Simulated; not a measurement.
# Simulated STM of Cr monolayer on Ir(100), started antiferromagnetic, part 2 of 3

Wanted: filled- and empty-state images of Cr monolayer on Ir(100), started antiferromagnetic.

Plane-wave DFT, PBE, built-in PAW (the session's first sound run).

So far, work function, upper face (eV): step 2 (relaxation) 4.44.

### 3. Images and spectra (continued)

Band density in the ca plane at fractional y = 0.000, with atoms of Ir and Cr within 0.2 Å of it.

Ten steps, logarithmic in the rise over the least value, from '0' (0.000 Å⁻³) to '9' (0.058 Å⁻³), each cell a mean:
```
35777741000257776310012799732100000000000000
34677631222246774212223555542110000000000000
23444323564224442245643223332110000000000000
12211125776411111467764212222110000000000000
11100135665410002577775201222110000000000000
11110135676410002467765201222110000000000000
22332224676322322356754212332110000000000000
24566422443235653224433333432110000000000000
35778741111257775311113677642110000000000000
35677751000257766310002799721100000000000000
```
Columns run along c (16.0 Å, from fractional 0.29 to 0.94 of the cell), rows up along a (3.8 Å). Atoms in or near the plane, at fractional coordinates: Ir at (0.34, 0.00), Ir at (0.42, 0.50), Ir at (0.50, 0.00), Ir at (0.58, 0.50), Cr at (0.65, 0.00).

Band density in the ca plane at fractional y = 0.000, with atoms of Ir and Cr within 0.2 Å of it.

Ten steps, logarithmic in the rise over the least value, from '0' (0.00 Å⁻³) to '9' (0.48 Å⁻³), each cell a mean:
```
46777852000256665311113799742100000000000000
35677631222235664222323566542100000000000000
23444323554223432235643223332110000000000000
11222135676421111357764212322110000000000000
11111146666531002466665212222110000000000000
11111146666521112467765212222110000000000000
12333224665322221256753222332110000000000000
34566422343234553224433344432110000000000000
46777742111246765311123677642100000000000000
47778863000256666411013799732100000000000000
```
Columns run along c (16.0 Å, from fractional 0.29 to 0.94 of the cell), rows up along a (3.8 Å). Atoms in or near the plane, at fractional coordinates: Ir at (0.34, 0.00), Ir at (0.42, 0.50), Ir at (0.50, 0.00), Ir at (0.58, 0.50), Cr at (0.65, 0.00).

By hand: a state at energy E under a flat barrier decays with κ = 0.512 √(barrier in eV) Å⁻¹. For the window at +0.05 V the mean barrier is 4.44 − (+0.03) = 4.42 eV, so κ = 1.08 Å⁻¹ for states at the zone centre; the fit gives 1.03 Å⁻¹. It is smaller, as where the barrier has not reached its full height so near the surface.

Over the biases and setpoints the corrugation runs from 0.0015 to 0.093 Å.

### 4. Another functional: hamiltonian.xc = "r2scan"

This step: plane-wave DFT, r2SCAN, built-in PAW; Tersoff-Hamann images, but for the change named below.

The geometry is kept and the functional is r2SCAN; other changes against the main runs: but for the change named below files and cutoff 420 → 500.

input.yaml

```yaml
crystal:
  lattice:
    - [3.84, 0.0, 0.0]
    - [0.0, 3.84, 0.0]
    - [0.0, 0.0, 24.6636595745]
  atoms:
    - { symbol: Ir, position: [0.0, 0.0, 0.3446366089] }
    - { symbol: Ir, position: [0.5, 0.5, 0.3446366089] }
    - { symbol: Ir, position: [0.0, 0.5, 0.4224839371] }
    - { symbol: Ir, position: [0.5, 0.0, 0.4224839371] }
    - { symbol: Ir, position: [0.0, 0.0, 0.5005245886] }
    - { symbol: Ir, position: [0.5, 0.5, 0.5005245884] }
    - { symbol: Ir, position: [0.0, 0.5, 0.5815043366] }
    - { symbol: Ir, position: [0.5, 0.0, 0.5815043366] }
    - { symbol: Cr, position: [0.0, 0.0, 0.65323807], spin: 3.0 }
    - { symbol: Cr, position: [0.5, 0.5, 0.6532380712], spin: -3.0 }
magnetization:
  spin_polarized: true
kpoints:
  mp_grid: { grid: [16, 16, 1] }
hamiltonian:
  xc: r2scan
scf:
  occupations: { method: fermi_dirac, width: 0.05 }
  convergence: { dr2_threshold: 1.0e-09 }
  n_extra_bands: 22
efield:
  axis: 3
  dipole_correction: true
  ramp_position: 0.97
  ramp_width: 0.06
output:
  band_densities: [{ e_range: [-0.4, 0] }, { e_range: [0, 0.4] }]
  write_potential: true
  write_density: true
  volumetric_format: npy
```

Started as:

```
$ dft run input.yaml --threads 4 --pin off --max-ram 12288MiB --backend cpu --events-out ev --progress --plain --runs-dir out
```

Wall time 5.5 min (4 threads of Intel Xeon Platinum 8375C at 2.90GHz (Ice Lake), shared host); peak memory 5 GiB; 22 min of CPU time.

This step gave:

* energy at zero smearing: -102350.1886 eV
* work function, upper face: 4.370 eV
* work function, lower face: 5.569 eV
* dipole along the normal: 0.09774 e·Å
* decay constant at -0.4 V: 1.144 Å⁻¹
* decay constant at +0.4 V: 1.055 Å⁻¹
* step between the vacuum levels: -1.199 eV

Tip height over the top atom over a1 and a2. Constant current at the density 3.070e-04 e/Å^3, sample bias -0.4 V.

Ten even steps from '0' (2.940 Å) to '9' (3.038 Å), each cell a mean:
```
000123456788999999988765432100
111234456788999999988765443211
222334566778888888887766543322
334445566777778887777766554443
555556666677777777777666665555
666666666666555555566666666666
777777766655444444455666777777
888887766544332223344566778888
999888765543211111234556788899
999988765432110001123456788999
999988765432100000123456788999
999988765432100000123456788999
999988765443211111234456788999
888887766543322222334566778888
887777766554443334445566777778
777777666665555555556666677777
555566666666666666666666666555
444455666777777777777766655444
223344566778888888887766544332
111234556788899999888765543211
001123456788999999988765432110
000123456788999999988765432100
```
Columns: a1 from 0 to 0.967; rows upwards: a2 from 0 to 0.967.

Tip height over the top atom over a1 and a2. Constant current at the density 3.070e-04 e/Å^3, sample bias -0.4 V, tip polarisation 0.4 along the up spin.

Ten even steps from '_' (2.93 Å) to '@' (3.04 Å), each cell a mean:
```
::::----==++****##%%%%@@@@@@@@@@@@@@@@@@%%%%##****++==----::
------====++**####%%%%%%@@@@@@@@@@@@@@%%%%%%####**++====----
======++++****######%%%%%%%%%%%%%%%%%%%%%%######****++++====
++++++++******##################################******++++++
**********################**********################********
################********++++++++++++++********##############
%%%%%%%%%%######****++++======--======++++****######%%%%%%%%
@@@@%%%%%%%%##****++====----::::::----====++****##%%%%%%%%@@
@@@@@@@@%%%%##**++====--::..........::--====++**##%%%%@@@@@@
@@@@@@@@%%%%##**++==--::..__________..::--==++**##%%%%@@@@@@
@@@@@@@@%%%%##**++==--::..__________..::--==++**##%%%%@@@@@@
@@@@@@@@%%%%##**++==--::..__________..::--==++**##%%%%@@@@@@
@@@@@@@@%%%%##**++==----::..........::----==++**##%%%%@@@@@@
@@@@@@%%%%%%##****++==----::::::::::----==++****##%%%%%%@@@@
%%%%%%%%%%######**++++======------======++++**######%%%%%%%%
################******++++++++++++++++++******##############
******##############**********************##############****
++++++********##################################********++++
======++++****######%%%%%%%%%%%%%%%%%%%%%%######****++++====
------==++++**####%%%%%%@@@@@@@@@@@@@@%%%%%%####**++++==----
::::----==++****##%%%%@@@@@@@@@@@@@@@@@@%%%%##****++==----::
::::----==++****##%%%%@@@@@@@@@@@@@@@@@@%%%%##****++==----::
```
Columns: a1 from 0 to 0.967; rows upwards: a2 from 0 to 0.967.

Tip height over the top atom over a1 and a2. Constant current at the density 3.023e-04 e/Å^3, sample bias +0.4 V.

Ten even steps from '_' (2.985 Å) to '@' (3.005 Å), each cell a mean:
```
____..::--++**##%%%%%%@@%%%%%%%%%%%%%%@@%%%%%%##**++--::..__
....::--==++**##%%%%@@@@@@%%%%%%%%%%@@@@@@%%%%##**++==--::..
------==++**##%%@@@@@@@@@@@@%%%%%%@@@@@@@@@@@@%%##**++==----
++++++**##%%%%@@@@@@@@@@@@%%%%%%%%%%@@@@@@@@@@@@%%%%##**++++
****####%%%%@@@@@@@@@@@@%%%%%%%%%%%%%%@@@@@@@@@@@@%%%%####**
####%%%%%%@@@@@@@@@@%%%%######**######%%%%@@@@@@@@@@%%%%%%##
%%%%%%@@@@@@@@@@@@%%%%##****++++++****##%%%%@@@@@@@@@@@@%%%%
%%%%@@@@@@@@@@@@%%%%##**++==------==++**##%%%%@@@@@@@@@@@@%%
%%%%@@@@@@@@@@%%##**++==--::::..::::--==++**##%%@@@@@@@@@@%%
%%%%%%%%@@%%%%%%##**++--::..______..::--++**##%%%%%%@@%%%%%%
%%%%%%%%%%%%%%####++==--::..______..::--==++####%%%%%%%%%%%%
%%%%%%%%@@%%%%%%##**++--::..______..::--++**##%%%%%%@@%%%%%%
%%%%%%@@@@@@%%%%##**++==--::......::--==++**##%%%%@@@@@@%%%%
%%%%@@@@@@@@@@@@%%##**++==----------==++**##%%@@@@@@@@@@@@%%
%%%%%%@@@@@@@@@@@@%%%%##**++++++++++**##%%%%@@@@@@@@@@@@%%%%
%%%%%%%%@@@@@@@@@@@@%%%%####******####%%%%@@@@@@@@@@@@%%%%%%
**######%%%%@@@@@@@@@@%%%%%%######%%%%%%@@@@@@@@@@%%%%######
++++****##%%%%@@@@@@@@@@@@%%%%%%%%%%@@@@@@@@@@@@%%%%##****++
----==++**##%%%%@@@@@@@@@@@@%%%%%%@@@@@@@@@@@@%%%%##**++==--
..::::--==++**##%%@@@@@@@@@@%%%%%%@@@@@@@@@@%%##**++==--::::
____..::--++**##%%%%%%@@%%%%%%%%%%%%%%@@%%%%%%##**++--::..__
____..::--==++####%%%%%%%%%%%%%%%%%%%%%%%%%%####++==--::..__
```
Columns: a1 from 0 to 0.967; rows upwards: a2 from 0 to 0.967.

Tip height over the top atom over a1 and a2. Constant current at the density 3.023e-04 e/Å^3, sample bias +0.4 V, tip polarisation 0.4 along the up spin.

Ten even steps from '0' (2.948 Å) to '9' (3.020 Å), each cell a mean:
```
999999999988877777888999999999
999999999888777777788899999999
999999999887776667778899999999
999999998877666666677889999999
999999888776655555667788899999
999998877665544444556677889999
998888776554433333445567788889
888877765543322222334556777888
887776655432211111223455667778
777776554322100000122345567777
777766554321100000112345566777
777766554322100000122345566777
877776654432110001123445667777
888877665443221112234456677888
888888776554333233345567788888
999988877655444444455677888999
999999887766555555566778899999
999999988877666666677888999999
999999998887766666778889999999
999999999888777777788899999999
999999999988877777888999999999
999999999988877777888999999999
```
Columns: a1 from 0 to 0.967; rows upwards: a2 from 0 to 0.967.

Site moment by atom:

```tsv
atom	site moment (μB)
Ir1	-0.06
Ir2	0.06
Ir3	0.00
Ir4	0.00
Ir5	0.10
Ir6	-0.10
Ir7	0.00
Ir8	0.00
Cr9	3.17
Cr10	-3.17
```

The work function comes to 4.37 eV, -0.07 eV from the first level.

[end of part 2 of 3]

[Logs are printed without paths, hosts, clocks, repeated set-up lines and the standing remarks that a program may print on its own settings, such as how far it seeks lower states.]

[Hosts, paths, dates, database ids (printed as entryN), source tags and the programs' standing remarks are cut or masked in the printed files.]
